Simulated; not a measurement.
## SiGe (model cell, started as layered BN type): phonon inputs changed

Wanted: the effect of changed and faulty phonon settings on SiGe (model cell, started as layered BN type).

Calculated with an electronic-structure code; DFT PBEsol, scalar-relativistic, plane waves, PAW.

This is a report of a sequence of runs, with most program output left out.

The structure was built from a prototype and need not be the compound's stable phase.

**1. Starting point**

Symmetry: P6_3/mmc, No. 194, hexagonal system. Conventional cell: a = 4.220 Å, b = 4.220 Å, c = 5.360 Å, α = 90.00°, β = 90.00°, γ = 120.00°. Si has 5 Ge at 2.44 to 2.68 Å nearest. Ge has 5 Si at 2.44 to 2.68 Å nearest. Farther neighbours are not listed.

**2. Linear response at the zone centre**

The cell comes from relaxations at this level that are not shown. The zone centre comes first: it holds the modes that light can see, as far as symmetry allows. No field response is asked, since the mesh shows no gap.

The input, input.yaml:

```yaml
crystal:
  lattice:
    - [4.2200806046, -3.1855e-06, 0.0]
    - [-2.1100375436, 3.6546986023, 0.0]
    - [0.0, 0.0, 5.3603301693]
  atoms:
    - { symbol: Si, position: [0.3333333333, 0.6666666667, 0.25] }
    - { symbol: Si, position: [0.6666666667, 0.3333333333, 0.75] }
    - { symbol: Ge, position: [0.6666666667, 0.3333333333, 0.25] }
    - { symbol: Ge, position: [0.3333333333, 0.6666666667, 0.75] }
kpoints:
  mp_grid: { grid: [12, 12, 8] }
hamiltonian:
  xc: pbesol
scf:
  occupations: { method: methfessel_paxton, width: 0.15 }
output:
  eigenvalues: true
phonons:
  method: dfpt
```

Run with:

```bash
dft run input.yaml --threads 4 --pin off --max-ram 7168MiB --backend cpu --events-out ev --progress --plain --runs-dir out
```

The job ended after 62 s (4 threads of Arm Neoverse V2, shared host; peak memory 2.2 GiB; 3.8 min of CPU time).

Numbers from this step:

```yaml
volume_per_atom: 20.67 Å³
gap_on_the_k_mesh: 0 eV
sum_rule_residual_before_enforcement: 2.17e-5 eV/Å²
point_group: 6/mmm
highest_optical_mode_at_the_zone_centre_no_lo_to_term: 370.3 cm⁻¹
lowest_optical_zone_centre_mode: 60.8 cm⁻¹
```

Patterns of degenerate modes are one choice out of their space. The modes at Γ (shares of kinetic energy by element, %):

```tsv
mode	frequency (cm⁻¹)	symmetry	Si %	Ge %
1	0.0	acoustic	28	72
2	0.0	acoustic	28	72
3	0.0	acoustic	28	72
4	60.8	B1g	12	88
5	61.0	E2g	27	73
6	61.0	E2g	27	73
7	80.1	A2u	72	28
8	80.7	B1g	88	12
9	350.3	E1u	72	28
10	350.3	E1u	72	28
11	370.3	E2g	73	27
12	370.3	E2g	73	27
```

Displacements in mode 4 (60.8 cm⁻¹), the largest set to 1:
```
Si1  0.00  0.00  0.59
Si2  0.00  0.00 -0.59
Ge3  0.00  0.00  1.00
Ge4  0.00  0.00 -1.00
```

Displacements in mode 6 (61.0 cm⁻¹), the largest set to 1:
```
Si1  0.97  0.49  0.00
Si2 -0.97 -0.49  0.00
Ge3  1.00  0.51  0.00
Ge4 -1.00 -0.51  0.00
```

Before it was imposed, the acoustic sum rule was missed by 2.2e-5 eV/Å². Small misses are needed for a sound result but don't prove that mesh and cutoff are converged. The lowest optical mode is real, 60.8 cm⁻¹.

**3. Phonons on a q mesh**

The mesh has a single point along some directions, so zone-edge points there are not solved. Linear response on a 2×2×1 q mesh gives force constants as far as a supercell of that size would.

Edit input.yaml of step 2 so:

```diff
@@ -20 +20,9 @@
   method: dfpt
+  qmesh: [2, 2, 1]
+  temperatures: { t_max: 1000, t_step: 50 }
+  qpath:
+    path:
+      - [[0.0, 0.0, 0.0], [0.5, 0.0, 0.0], [0.33333333, 0.33333333, 0.0], [0.0, 0.0, 0.0], [0.0, 0.0, 0.5], [0.5, 0.0, 0.5], [0.33333333, 0.33333333, 0.5], [0.0, 0.0, 0.5]]
+      - [[0.5, 0.0, 0.5], [0.5, 0.0, 0.0]]
+      - [[0.33333333, 0.33333333, 0.5], [0.33333333, 0.33333333, 0.0]]
+    npoints: 10
```

Wall time 2.1 min (4 threads); peak memory 1.8 GiB.

This step gave:

```
sum-rule residual before enforcement                          : 4.05e-5 eV/Å²
lowest mode on the q mesh (acoustic modes at Γ apart)         : 40.07 cm⁻¹
highest frequency at a solved wavevector (no LO-TO term at Γ) : 370.3 cm⁻¹
```

Frequencies (cm⁻¹) solved at each irreducible wavevector; negative means imaginary. Frequencies by wavevector, by row:

```tsv
q in reciprocal lattice units	star	mode 1	mode 2	mode 3	mode 4	mode 10	mode 11	mode 12
0 0 0	1	0	0	0	60.8	350.2	370.3	370.3
0 -0.5 0	3	40.1	61.5	65	76.8	294.6	324.2	343
```

Symmetry leaves 2 wavevectors to solve. The lowest mode among them, the acoustic zeros apart, lies at q = (0, -0.5, 0) and is real, 40.1 cm⁻¹.

**4. Test: Fermi-Dirac smearing 1 eV**

The change under test: Fermi-Dirac smearing 1 eV. Smearing changes how the states near the Fermi level or the gap screen a displacement. Against the base run the input also has a cap on SCF iterations.

Edit input.yaml of step 3 so:

```diff
@@ -15,3 +15,4 @@
 scf:
-  occupations: { method: methfessel_paxton, width: 0.15 }
+  occupations: { method: fermi_dirac, width: 1.0 }
+  max_iter: 90
 output:
```

It took 60 s on 4 threads; peak memory 2 GiB.

The run was cut off at the time limit after its SCF cycle had converged; no result of it is taken.

The program's message: “Warning: RAYON”

The fault put into the input: a smearing of electronvolts.

**5. Test: a typed displacement of 0.002 Å**

The change under test: a typed displacement of 0.002 Å. A short step drowns in force noise and a long one picks up anharmonic terms. Against the base run the input also has finite displacements, to which this key belongs, in place of linear response, in the unit cell.

input.yaml, the sections that differ from step 4:

```yaml
scf:
  occupations: { method: methfessel_paxton, width: 0.15 }
phonons:
  method: fd
  supercell: [1, 1, 1]
  amplitude: 0.002
# crystal, kpoints, hamiltonian, output: as in step 4
```

Run time: 37 s. Hardware: 4 threads; peak memory 0.83 GiB.

Numbers from this step:

| Property | Result |
| --- | --- |
| sum-rule residual before enforcement | 3.85e-5 eV/Å² |
| lowest optical zone-centre mode | 60.81 cm⁻¹ |

Patterns of degenerate modes are one choice out of their space. The modes at Γ (shares of kinetic energy by element, %):

(Unchanged from step 2.)

With finite displacements and a typed displacement of 0.002 Å in place of linear response, the modes at Γ move by less than 0.1 cm⁻¹.

**6. Test: a typed displacement of 0.03 Å**

The change under test: a typed displacement of 0.03 Å. A short step drowns in force noise and a long one picks up anharmonic terms. Against the base run the input also has finite displacements, to which this key belongs, in place of linear response, in the unit cell.

Edit input.yaml of step 5 so:

```diff
@@ -21,2 +21,2 @@
   supercell: [1, 1, 1]
-  amplitude: 0.002
+  amplitude: 0.03
```

Elapsed: 60 s, on 4 threads; peak memory 0.83 GiB.

The run was cut off at its time limit.

The program's message: “Warning: RAYON”

**7. What came out**

| Quantity | Value |
| --- | --- |
| highest optical mode at the zone centre (no LO-TO term), base | 370 cm⁻¹ |
| lowest optical zone-centre mode, base | 60.8 cm⁻¹ |
| highest optical mode at the zone centre (no LO-TO term), a typed displacement of 0.002 Å | 370 cm⁻¹ |
| lowest optical zone-centre mode, a typed displacement of 0.002 Å | 60.8 cm⁻¹ |

In words: With Fermi-Dirac smearing 1 eV the run was stopped at its time limit after 60 s, which says nothing on the setting. With finite displacements and a typed displacement of 0.002 Å in place of linear response, the modes at Γ move by less than 0.1 cm⁻¹. With a typed displacement of 0.03 Å the run was stopped at its time limit after 60 s, which says nothing on the setting. The q mesh is too sparse to interpolate, so only the solved wavevectors are given. With no gap, or one that is small against the smearing, the frequencies hang on the k mesh and the smearing, most of all near Kohn anomalies. The starting cell was built on a prototype and not taken from a measurement, so the phase need not exist. These are harmonic frequencies at zero temperature: anharmonic shifts, linewidths and thermal expansion are left out.

[Logs are printed without paths, hosts, clocks, repeated set-up lines and the standing remarks that a program may print on its own settings, such as how far it seeks lower states.]

[Hosts, paths, dates, database ids (printed as entryN), source tags and the programs' standing remarks are cut or masked in the printed files.]
